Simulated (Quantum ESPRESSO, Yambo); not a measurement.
Related calculations, starting from HfS2 (1T monolayer).

The cell holds 3 atoms: 1 Hf and 2 S. Its edges and angles: a = 3.654 Å, b = 3.654 Å, c = 16.000 Å, α = 90.0°, β = 90.0°, γ = 120.0°. It derives from  ([{'formula': 'HfS2', 'spacegroup': 164, 'source': 'prototype of the bulk crystal'}]). Vacuum lies along c.

```xyz
3
Lattice="3.6538 0.0000 0.0000 -1.8269 3.1643 0.0000 0.0000 0.0000 16.0000" Properties=species:S:1:pos:R:3
Hf    0.0000    0.0000    8.0000
S     0.0000    2.1095    9.4429
S     1.8269    1.0548    6.5571
```

The structure was relaxed with PBE. The runs that relaxed it are not among those shown. Spin-orbit coupling is left out unless a run names it.

G0W0 on PBE (6×6×1 mesh, Godby-Needs plasmon pole) with the bands raised and the other setting held. Program: Yambo 5.3.0.

```csv
run,1000 / bands,G0W0 gap (eV)
"370 bands, screening to 81.6 eV",2.703,2.886
"178 bands, screening to 81.6 eV",5.618,2.933
"102 bands, screening to 81.6 eV",9.804,2.972
"56 bands, screening to 81.6 eV",17.86,3.031
"32 bands, screening to 81.6 eV",31.25,2.976
```

Question: Fit the values against 1000 / bands by a straight line and predict the withheld run, 268 bands, screening to 81.6 eV (1000 / bands = 3.731). How good is the prediction?

Least squares: the means are x = 13.45 and y = 2.959 eV; Σ(x − x̄)(y − ȳ) = 1.562 and Σ(x − x̄)² = 526.4, so the slope is 0.002968.

G0W0: 2.920 +0.00297 x eV, with an r.m.s. residual of 0.038 eV. It predicts 2.931 eV; the run gave 2.904 eV, a miss of −0.027 eV, 19 % of the range of the series. The form is too simple for this series: the cheapest rung is not yet where the law holds.

With all rows in place the slope between neighbours lies between -0.004152 and +0.01788, so the series is no line and its intercept is not to be trusted.

Bands and cutoff are coupled, so one setting never gives the basis limit.

Limits: not at the basis limit; no spin-orbit coupling.

Wall times in the study that this comes from, which may hold more runs than are used here (PBE, HfS2, 3 atoms, cutoff 50 Ry), on shared hosts:

| program | run | k-mesh | bands | hardware | wall time |
| --- | --- | --- | --- | --- | --- |
| Quantum ESPRESSO's pw.x | SCF | 9×9×1 | – | 8 MPI ranks of Arm Neoverse V1 | 6.9 s |
| Quantum ESPRESSO's pw.x | states at fixed density | 6×6×1 | 370 | 8 MPI ranks of Arm Neoverse V1 | 53 s |

Each time is that of one step. Some steps read the files of earlier runs, which need not all be listed here.

[Paths, hosts, dates, memory and timing lines, banners, echoed tables and standing remarks are left out of the program output.]

[Logs are printed without paths, hosts, clocks, repeated set-up lines and the standing remarks that a program may print on its own settings, such as how far it seeks lower states.]

[Runs of the session that timed out or met a known fault of the program may be left out.]

[Hosts, paths, dates, database ids (printed as entryN), source tags and the programs' standing remarks are cut or masked in the printed files.]

[This study's Quantum ESPRESSO runs used version 7.5.]
